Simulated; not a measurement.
## Stack of 1T-MgBr2 under 1T-SnSe2, upper layer turned by 180° in a perpendicular field

Wanted: the out-of-plane response of the stack of 1T-MgBr2 under 1T-SnSe2, upper layer turned by 180°. A positive field points along +c.

Program: an electronic-structure code. Level of theory: plane-wave DFT, PBE-D3(BJ), built-in PAW. Results are calculated unless marked as measured.

## 1. Set-up

The cell holds 6 atoms: 2 Br, 1 Mg, 2 Se and 1 Sn. Cell: a = 3.875 Å, b = 3.875 Å, c = 46.437 Å, α = 90.0°, β = 90.0°, γ = 120.0°. Regions: layer 1: 1T-MgBr2, 3 atoms (2 Br and 1 Mg); layer 2: 1T-SnSe2, 3 atoms (2 Se and 1 Sn). Vacuum lies along c.

## 2. Relaxation

The starting cell is a guess, so the in-plane lattice and the atoms are relaxed first, with the slab cut off from its images along the normal.

input.yaml

```yaml
crystal:
  lattice:
    - [3.875, 0.0, 0.0]
    - [-1.9375, 3.3558484397, 0.0]
    - [0.0, 0.0, 46.436701404]
  atoms:
    - { symbol: Br, position: [0.6666666667, 0.3333333333, 0.4166962643] }
    - { symbol: Mg, position: [0.0, 0.0, 0.4433584979] }
    - { symbol: Br, position: [0.3333333333, 0.6666666667, 0.4700207315] }
    - { symbol: Se, position: [0.6666666667, 0.3333333333, 0.5378550071] }
    - { symbol: Sn, position: [0.3333333333, 0.6666666667, 0.5605793714] }
    - { symbol: Se, position: [0.0, 0.0, 0.5833037357] }
  periodic: [true, true, false]
kpoints:
  mp_grid: { grid: [12, 12, 1] }
hamiltonian:
  xc: pbe
  dispersion: d3bj
scf:
  occupations: { method: fermi_dirac, width: 0.05 }
  convergence: { dr2_threshold: 1.0e-09 }
relax:
  f_tol: 0.004
  max_steps: 90
  cell: {}
output:
  write_potential: true
  write_density: true
  volumetric_format: npy
```

The run is started by

```bash
$ dft run input.yaml --threads 4 --pin off --max-ram 6144MiB --backend cpu --events-out ev --progress --plain --runs-dir out
```

Numbers of over 12 decimals in the logs are rounded to 6 here.

The log of the run:

```text
Warning: relax.cell: scf.convergence.dr2_threshold = 1e-9 eV is looser than the 1.90724085413e-10 eV advised for a relaxation that steers and ends on the stress (1e-10 eV for each atom of the cell: 6, times the square of relax.cell.stress_2d_tol = 0.05 N/m over 17.7 Å (the atoms' height at the walk's start and 5 Å past either face), 2.819e-2 GPa, over a crystal's default 0.05). What an SCF threshold leaves in a stress goes as its square root, and in the free energy as the threshold itself, and one threshold admits the most on a small cell: [figures from the program's tests cut] Set scf.convergence.dr2_threshold to 1.90724085413e-10 eV or tighter. [rest of the remark cut]
Engine: dft, x86_64-unknown-linux-gnu
Pseudopotentials: kind: paw
Pseudopotential: Br, paw, valence charge 7, recommended cutoff 420 eV (normal), Br.paw
Pseudopotential: Mg, paw, valence charge 10, recommended cutoff 420 eV (normal), Mg.paw
Pseudopotential: Se, paw, valence charge 16, recommended cutoff 420 eV (normal), Se.paw
Pseudopotential: Sn, paw, valence charge 14, recommended cutoff 420 eV (normal), Sn.paw
Functional definition: PBE
  parameter kappa = 0.804
  parameter beta = 0.066725
  exchange = pbe_x(kappa = kappa, mu = beta*pi^2/3)
  correlation = pbe_c(beta = beta)
Crystal: 6 atoms, lattice volume = 603.859 Å³
Basis set: ecut = 420 eV, 11927 PW (Γ), exchange–correlation on 54×54×640 points (8 copies of the dense FFT grid, shifted against one another)
Bands: 42, of which v1, the nominal top of the filled ones, is band 35 counted from 1 (34 counted from 0)
Symmetry: 6 space group operations
Space group: P3m1 (ITA 156), of the structure as read, at distance tolerance 8.5e-5 Å
k-points: 19 of 144 (time reversal used)
Non-local potential: Br, projectors of the file, l = 0: 2, l = 1: 2, l = 2: 2
Non-local potential: Mg, projectors of the file, l = 0: 3, l = 1: 2, l = 2: 1
Non-local potential: Se, projectors of the file, l = 0: 2, l = 1: 2, l = 2: 3, l = 3: 1
Non-local potential: Sn, projectors of the file, l = 0: 2, l = 1: 2, l = 2: 2, l = 3: 2
PAW form: soft (Blöchl's): semilocal exchange-correlation on the pseudo side does not see the compensation charge
PAW one-centre angular grid: Br, 110 points (default); XC on 64 Gauss nodes
PAW one-centre angular grid: Mg, 110 points (default); XC on 64 Gauss nodes
PAW one-centre angular grid: Se, 590 points (default); XC on 64 Gauss nodes
PAW one-centre angular grid: Sn, 590 points (default); XC on 64 Gauss nodes
Initial density: superposition of atomic densities (neutral atoms: chi_scale 0, normalization atom), corrected by the library's trained network
Initial wavefunctions: pseudopotential atomic-orbital guess
Functional: x = pbe(κ = 0.804, μ = 0.219515), c = pbe(β = 0.066725)
SCF iter   1: F=—  HF=-24456.429371 eV  |F-HF|=—  |Δ(HF+E_count)|=         —  Δρ=1.35e-3  dr2=2.98e-2  ethr=1.77e-3  ⟨swp⟩=17.4  Hψ=5660  notcnv=0  defer=13
preconditioner: auto → Resta (q_TF=auto, 1.905 Å⁻¹)  ε∞=1.6  [insulator: Δε(μ)=0.741 eV  Ē_g=11.064 eV  σ=0.050 eV  W_gap=1.00  n_scr=58 (ndim 8)  ℏωp=8.5 eV  f_vac=0.754  D(μ)=0.00/eV (n_scr^D=0)  ε∞_Penn≈1.6  vacuum switching on, ρ_ref=8.9e-3 e/Å³]
SCF iter   2: F=—  HF=-24456.415642 eV  |F-HF|=—  |Δ(HF+E_count)|=   1.37e-2  Δρ=5.67e-4  dr2=4.20e-3  ethr=4.26e-5  ⟨swp⟩=5.0  Hψ=2382  notcnv=0  defer=31
SCF iter   3: F=—  HF=-24456.415526 eV  |F-HF|=—  |Δ(HF+E_count)|=   1.16e-4  Δρ=2.94e-4  dr2=2.13e-3  ethr=6.00e-6  ⟨swp⟩=3.4  Hψ=1415  notcnv=0  defer=31
SCF iter   4: F=—  HF=-24456.415426 eV  |F-HF|=—  |Δ(HF+E_count)|=   1.01e-4  Δρ=1.51e-4  dr2=3.44e-4  ethr=3.05e-6  ⟨swp⟩=2.6  Hψ=1056  notcnv=0  defer=31
SCF iter   5: F=—  HF=-24456.415440 eV  |F-HF|=—  |Δ(HF+E_count)|=   1.46e-5  Δρ=8.30e-5  dr2=4.24e-5  ethr=4.91e-7  ⟨swp⟩=3.1  Hψ=1186  notcnv=0  defer=31
SCF iter   6: F=—  HF=-24456.415475 eV  |F-HF|=—  |Δ(HF+E_count)|=   3.44e-5  Δρ=2.77e-5  dr2=4.42e-6  ethr=6.06e-8  ⟨swp⟩=3.3  Hψ=1456  notcnv=0  defer=31
SCF iter   7: F=—  HF=-24456.415539 eV  |F-HF|=—  |Δ(HF+E_count)|=   6.38e-5  Δρ=6.21e-6  dr2=2.11e-7  ethr=6.32e-9  ⟨swp⟩=3.5  Hψ=1562  notcnv=0  defer=31
SCF iter   8: F=—  HF=-24456.415539 eV  |F-HF|=—  |Δ(HF+E_count)|=   2.27e-7  Δρ=1.46e-6  dr2=1.13e-8  ethr=3.01e-10  ⟨swp⟩=3.5  Hψ=1793  notcnv=0  defer=31
SCF iter   9: F=-24456.415539 eV  HF=-24456.415539 eV  |F-HF|=5.21e-9  |Δ(HF+E_count)|=   2.44e-8  Δρ=4.14e-7  dr2=8.98e-10  ethr=1.43e-12  ⟨swp⟩=10.7  Hψ=6941  notcnv=0
SCF 1 converged in 9 iterations: F = -24456.415539 eV  dr2 = 8.98e-10
  greatest PAW one-centre occupation: 1.000 electrons in one spin orbital (limit 2), on the Mg atom at site 1 (counted from 0), in its partial waves of l = 0
relax step   1: F+E_penalty+E_count = -24456.41553878 eV  Δ(F+E_penalty+E_count) = +0.000e0 eV  max|allowed force component| = 5.095e0 eV/Å  Δτ_max = 0.0000 Å  P = +20.902 N/m  Ω = 603.859 Å³  fix = [c, alpha, beta]  reactions: c +0.000 N/m  (9 SCF iters, accepted)
Crystal: 6 atoms, lattice volume = 613.699 Å³
Basis set: ecut = 420 eV, 12143 PW (Γ), exchange–correlation on 54×54×640 points (8 copies of the dense FFT grid, shifted against one another)
Initial density: handed on by an earlier stage of this run
Initial wavefunctions: those handed on with the density
iter 1 solved again at ethr=1.14e-4 eV; its pass at ethr=3.10e-3 eV (dr2=7.96e-2 eV) is discarded
SCF iter   1: F=—  HF=-24458.382557 eV  |F-HF|=—  |Δ(HF+E_count)|=         —  Δρ=3.41e-3  dr2=7.86e-2  ethr=1.14e-4  ⟨swp⟩=4.5  Hψ=5472  notcnv=0
preconditioner: auto → Resta (q_TF=auto, 1.900 Å⁻¹)  ε∞=1.6  [insulator: Δε(μ)=1.243 eV  Ē_g=10.702 eV  σ=0.050 eV  W_gap=1.00  n_scr=58 (ndim 8)  ℏωp=8.5 eV  f_vac=0.749  D(μ)=0.00/eV (n_scr^D=0)  ε∞_Penn≈1.6  vacuum switching on, ρ_ref=8.3e-3 e/Å³]
SCF iter   2: F=—  HF=-24458.363565 eV  |F-HF|=—  |Δ(HF+E_count)|=   1.90e-2  Δρ=1.58e-3  dr2=9.10e-3  ethr=1.12e-4  ⟨swp⟩=3.6  Hψ=1496  notcnv=0  defer=1
SCF iter   3: F=—  HF=-24458.362921 eV  |F-HF|=—  |Δ(HF+E_count)|=   6.44e-4  Δρ=6.83e-4  dr2=6.37e-3  ethr=1.30e-5  ⟨swp⟩=3.3  Hψ=1634  notcnv=0  defer=2
SCF iter   4: F=—  HF=-24458.363123 eV  |F-HF|=—  |Δ(HF+E_count)|=   2.02e-4  Δρ=3.70e-4  dr2=5.75e-3  ethr=9.10e-6  ⟨swp⟩=3.2  Hψ=1410  notcnv=0  defer=2
SCF iter   5: F=—  HF=-24458.362525 eV  |F-HF|=—  |Δ(HF+E_count)|=   5.98e-4  Δρ=1.25e-4  dr2=3.29e-4  ethr=8.21e-6  ⟨swp⟩=2.2  Hψ=1063  notcnv=0  defer=5
SCF iter   6: F=—  HF=-24458.362501 eV  |F-HF|=—  |Δ(HF+E_count)|=   2.34e-5  Δρ=3.63e-5  dr2=2.32e-5  ethr=4.69e-7  ⟨swp⟩=3.0  Hψ=1240  notcnv=0  defer=5
[...]
relax step   5: F+E_penalty+E_count = -24459.55074148 eV  Δ(F+E_penalty+E_count) = -9.621e-2 eV  max|allowed force component| = 1.067e-1 eV/Å  Δτ_max = 0.1942 Å  P = -0.877 N/m  Ω = 602.773 Å³  energy of the carried Pulay correction = +6.505e-5 eV  fix = [c, alpha, beta]  reactions: c -0.000 N/m  (10 SCF iters, accepted)
[...]
relax step   6: F+E_penalty+E_count = -24459.57625676 eV  Δ(F+E_penalty+E_count) = -2.552e-2 eV  max|allowed force component| = 2.065e-1 eV/Å  Δτ_max = 0.1661 Å  P = -0.316 N/m  Ω = 587.763 Å³  energy of the carried Pulay correction = +9.763e-4 eV  fix = [c, alpha, beta]  reactions: c -0.000 N/m  (11 SCF iters, accepted)
[...]
relax step   7: F+E_penalty+E_count = -24459.58580045 eV  Δ(F+E_penalty+E_count) = -9.544e-3 eV  max|allowed force component| = 1.024e-1 eV/Å  Δτ_max = 0.1392 Å  P = +0.326 N/m  Ω = 586.428 Å³  energy of the carried Pulay correction = +1.058e-3 eV  fix = [c, alpha, beta]  reactions: c +0.000 N/m  (10 SCF iters, accepted)
[...]
relax step   8: F+E_penalty+E_count = -24459.58774477 eV  Δ(F+E_penalty+E_count) = -1.944e-3 eV  max|allowed force component| = 1.391e-2 eV/Å  Δτ_max = 0.0364 Å  P = +0.051 N/m  Ω = 587.625 Å³  energy of the carried Pulay correction = +9.847e-4 eV  fix = [c, alpha, beta]  reactions: c +0.000 N/m  (9 SCF iters, accepted)
[...]
relax step   9: F+E_penalty+E_count = -24459.58777665 eV  Δ(F+E_penalty+E_count) = -3.187e-5 eV  max|allowed force component| = 1.160e-3 eV/Å  Δτ_max = 0.0054 Å  P = +0.004 N/m  Ω = 587.951 Å³  energy of the carried Pulay correction = +9.647e-4 eV  fix = [c, alpha, beta]  reactions: c +0.000 N/m  (7 SCF iters, accepted)
Initial wavefunctions: pseudopotential atomic-orbital guess (no wavefunctions were taken with the density)
iter 1 solved again at ethr=7.29e-7 eV; its pass at ethr=3.10e-3 eV (dr2=5.10e-4 eV) is discarded
SCF iter   1: F=—  HF=-24459.587114 eV  |F-HF|=—  |Δ(HF+E_count)|=         —  Δρ=1.08e-5  dr2=1.18e-7  ethr=7.29e-7  ⟨swp⟩=6.4  Hψ=8124  notcnv=0
eigensolver tolerance schedule: the retry pair's looser diagonalisation over-reported the residual by 4325.32 of it (diagonalisation noise at an unbounded share of the residual, at the tolerance the schedule requests for it); recorded, not acted on — ethr = c·dr2/N_el stays at c = 1.0e-1
preconditioner: auto → Resta (q_TF=auto, 1.914 Å⁻¹)  ε∞=1.7  [insulator: Δε(μ)=0.783 eV  Ē_g=10.205 eV  σ=0.050 eV  W_gap=1.00  n_scr=46 (ndim 8)  ℏωp=8.7 eV  f_vac=0.720  D(μ)=0.00/eV (n_scr^D=0)  ε∞_Penn≈1.7  vacuum switching on, ρ_ref=7.6e-3 e/Å³]
SCF iter   2: F=—  HF=-24459.587195 eV  |F-HF|=—  |Δ(HF+E_count)|=   8.13e-5  Δρ=5.55e-6  dr2=3.92e-8  ethr=1.69e-10  ⟨swp⟩=5.1  Hψ=2759  notcnv=0
SCF iter   3: F=—  HF=-24459.587195 eV  |F-HF|=—  |Δ(HF+E_count)|=   8.24e-8  Δρ=2.08e-6  dr2=6.55e-9  ethr=5.59e-11  ⟨swp⟩=3.1  Hψ=1502  notcnv=0
SCF iter   4: F=—  HF=-24459.587195 eV  |F-HF|=—  |Δ(HF+E_count)|=   1.39e-8  Δρ=3.97e-7  dr2=1.91e-9  ethr=9.36e-12  ⟨swp⟩=3.3  Hψ=1544  notcnv=0
SCF iter   5: F=—  HF=-24459.587195 eV  |F-HF|=—  |Δ(HF+E_count)|=  2.47e-10  Δρ=2.06e-7  dr2=2.23e-9  ethr=1.43e-12  ⟨swp⟩=17.6  Hψ=6354  notcnv=0
SCF iter   6: F=-24459.587195 eV  HF=-24459.587195 eV  |F-HF|=2.04e-10  |Δ(HF+E_count)|=  1.96e-10  Δρ=8.54e-8  dr2=3.38e-11  ethr=1.43e-12  ⟨swp⟩=7.4  Hψ=4376  notcnv=0
SCF 10 converged in 6 iterations: F = -24459.587195 eV  dr2 = 3.38e-11
relax step  10: F+E_penalty+E_count = -24459.58719528 eV  Δ(F+E_penalty+E_count) = +5.814e-4 eV  max|allowed force component| = 1.179e-3 eV/Å  Δτ_max = 0.0000 Å  P = -0.014 N/m  Ω = 587.951 Å³  fix = [c, alpha, beta]  reactions: c -0.000 N/m  stress off target by 1.43e-2 N/m on what of the cell is left free  SCF on the basis re-selected at this cell (its energy is not comparable with the rows above)  (6 SCF iters)
basis re-selected at this cell: Δ(F+E_penalty+E_count) = +5.814e-4 eV, ΔP = -0.018 N/m vs the last step (what re-selecting the basis moved, of the pressure what is left beyond the Pulay correction that the steps carried, after the strain that the cell walked since its last selection, with what the two solves' SCF thresholds leave and, on support functions, any second-order correction that the steps lacked; it is no m [...]
WARN: The output density's exchange-correlation potential varies sharply where the density is thin. Do not read a vacuum level from v_tot or v_xc, or from such a field of the output density. On a cell that repeats whose density bears no net charge and no dipole along the vacuum's axis use v_es (v_loc + v_h of the components); under efield.dipole_correction with no amplitude use v_es + v_field, which holds any externa [...]
SCF converged after 6 iterations
Free energy (F): -24459.587195 eV
Harris-Foulkes:  -24459.587195 eV  (|F-HF|=2.04e-10)
Internal energy: -24459.587161 eV  (E = F + TS)
E sigma→0 (E₀):  -24459.587178 eV
Entropy (-TS):   -0.000034 eV (-0.006 meV/atom)
Fermi energy:    -5.507123 eV
--- Per-component energies (eV) ---
  E_band       = -2137.852358
  E_kinetic    = 768.287653
  E_local      = -284081.814127  (includes V_loc(G=0)·N_el)
  E_nonlocal   = -986.276161
  E_hartree    = 141337.792888
  E_xc         = -1148.233639
  E_vxc        = -536.366014  (∫ρ·V_xc dr)
  E_paw        = -12750.035102  (= ΣΔE_a)
  E_vpaw       = 22.731455  (= ΣTr[D̂ρ^β])
  E_aug_tail   = -0.001223  (compensation charges beyond the density's cutoff)
  E_ewald      = 132402.263659
  E_disp       = -1.571110  (pairwise vdW)
  E_smearing   = -0.000034  (= −TS)
  E_closure    = 0.000000  (closes the sum)
  Σ components = -24459.587195   (vs F -24459.587195, Δ=0.00e0)
--- Forces (eV/Å), atoms counted from 1 ---
  atom   1  Br    -0.00000000    -0.00000000     0.00041506
  atom   2  Mg     0.00000000     0.00000000     0.00059672
  atom   3  Br     0.00000000     0.00000000     0.00045325
  atom   4  Se     0.00000000     0.00000000    -0.00039823
  atom   5  Sn    -0.00000000    -0.00000000    -0.00117900
  atom   6  Se    -0.00000000    -0.00000000     0.00011255
  max |Σ_I F_I| component: 3.40e-7 eV/Å
--- 2D stress c σ (N/m, compression-positive) ---
       -0.014331      -0.000000      -0.000000
       -0.000000      -0.014331       0.000000
       -0.000000       0.000000      -0.000000
  P = ½ c Tr σ = -0.0143 N/m
--- Band table (eV; the first three rows and the last of 19) ---
  k-point 0: bands = [... 31 lower, -6.3821, -6.3821, -5.9950, -5.9950, -4.2603, -2.8084, -2.3161, -1.2969, ... 3 higher]
  k-point 1: bands = [... 31 lower, -6.8635, -6.6140, -6.3478, -5.9321, -3.8934, -2.3716, -2.0882, -1.4022, ... 3 higher]
  k-point 2: bands = [... 31 lower, -7.1607, -7.0378, -6.7336, -5.9355, -3.6661, -2.0516, -1.5372, -0.9187, ... 3 higher]
  k-point 18: bands = [... 31 lower, -8.0821, -8.0794, -6.8086, -6.7987, -4.1072, -1.1999, -0.7886, -0.5490, ... 3 higher]
  the weakly bound empty levels are not read free of the cell's end (no_gap_told)
--- Relaxed structure (9 steps of the walk, 9 accepted, 1 SCFs on fresh bases) ---
  F+E_penalty+E_count = -24459.58719528 eV   max|allowed force component| = 1.179e-3 eV/Å   (the final SCF, on the basis selected at the relaxed cell)
  cell:  # Å, volume = 587.9506 Å³
    - [3.823617, 0, 0]
    - [-1.911809, 3.311350, 0]
    - [0, 0, 46.436701404]
  atoms:
    - { symbol: Br, position: [0.666667, 0.333333, 0.401390] }
    - { symbol: Mg, position: [-4.135445916587209e-18, 0, 0.434034] }
    - { symbol: Br, position: [0.333333, 0.666667, 0.466558] }
    - { symbol: Se, position: [0.666667, 0.333333, 0.535518] }
    - { symbol: Sn, position: [0.333333, 0.666667, 0.569933] }
    - { symbol: Se, position: [9.347215597317522e-18, 0, 0.604380] }
```

Wall time 4.9 min (4 threads of AMD EPYC (Zen 3), shared host); peak memory 1.2 GiB.

Relaxation path:

```tsv
step	energy less that of the first step (eV)	largest force component (eV/Å)	volume (Å³)
1	0.0000	5.0947	603.86
2	-1.9470	3.0101	613.70
3	-2.7944	1.3428	613.38
4	-3.0390	0.2986	608.36
5	-3.1352	0.1067	602.77
6	-3.1607	0.2065	587.76
7	-3.1703	0.1024	586.43
8	-3.1722	0.0139	587.62
9	-3.1722	0.0012	587.95
10*	-3.1717	0.0012	587.95
```

Relaxation steps marked * repeat the geometry before them on a plane-wave basis chosen anew for their cell, so energy and pressure can jump there.

Forces are held to the 6 operations that the run works with; a distortion that breaks them can't arise in this run.

```tsv
cell as run	before	after	change
a (Å)	3.875	3.824	-1.3 %
b (Å)	3.875	3.824	-1.3 %
```

The atoms that moved most (Å, along periodic axes as changes of fractional coordinates times the final cell, across vacuum about the mean position):

```tsv
atom	dx	dy	dz	length
Se6	0.000	0.000	0.979	0.979
Br1	0.000	0.000	-0.711	0.711
Sn5	0.000	0.000	0.434	0.434
Mg2	0.000	0.000	-0.433	0.433
Br3	0.000	0.000	-0.161	0.161
Se4	0.000	0.000	-0.109	0.109
```

Final coordinates:

```cif
data_structure
_symmetry_space_group_name_H-M 'P 1'
_symmetry_Int_Tables_number 1
_cell_length_a 3.8236
_cell_length_b 3.8236
_cell_length_c 46.4367
_cell_angle_alpha 90.000
_cell_angle_beta 90.000
_cell_angle_gamma 120.000
_cell_volume 587.95
loop_
_atom_site_label
_atom_site_type_symbol
_atom_site_fract_x
_atom_site_fract_y
_atom_site_fract_z
_atom_site_occupancy
Br1 Br 0.66667 0.33333 0.40139 1
Mg2 Mg 0.00000 0.00000 0.43403 1
Br3 Br 0.33333 0.66667 0.46656 1
Se4 Se 0.66667 0.33333 0.53552 1
Sn5 Sn 0.33333 0.66667 0.56993 1
Se6 Se 0.00000 0.00000 0.60438 1
```

The lattice constant a goes from 3.875 to 3.824 Å.

(Continued in part 2 of 2.)

[Logs are printed without paths, hosts, clocks, repeated set-up lines and the standing remarks that a program may print on its own settings, such as how far it seeks lower states.]

[Hosts, paths, dates, database ids (printed as entryN), source tags and the programs' standing remarks are cut or masked in the printed files.]

[Maps of the electrostatic potential energy from the program leave out the sawtooth potential of an applied field or a dipole correction, so their vacuum need not be flat; planar profiles and work functions include it.]
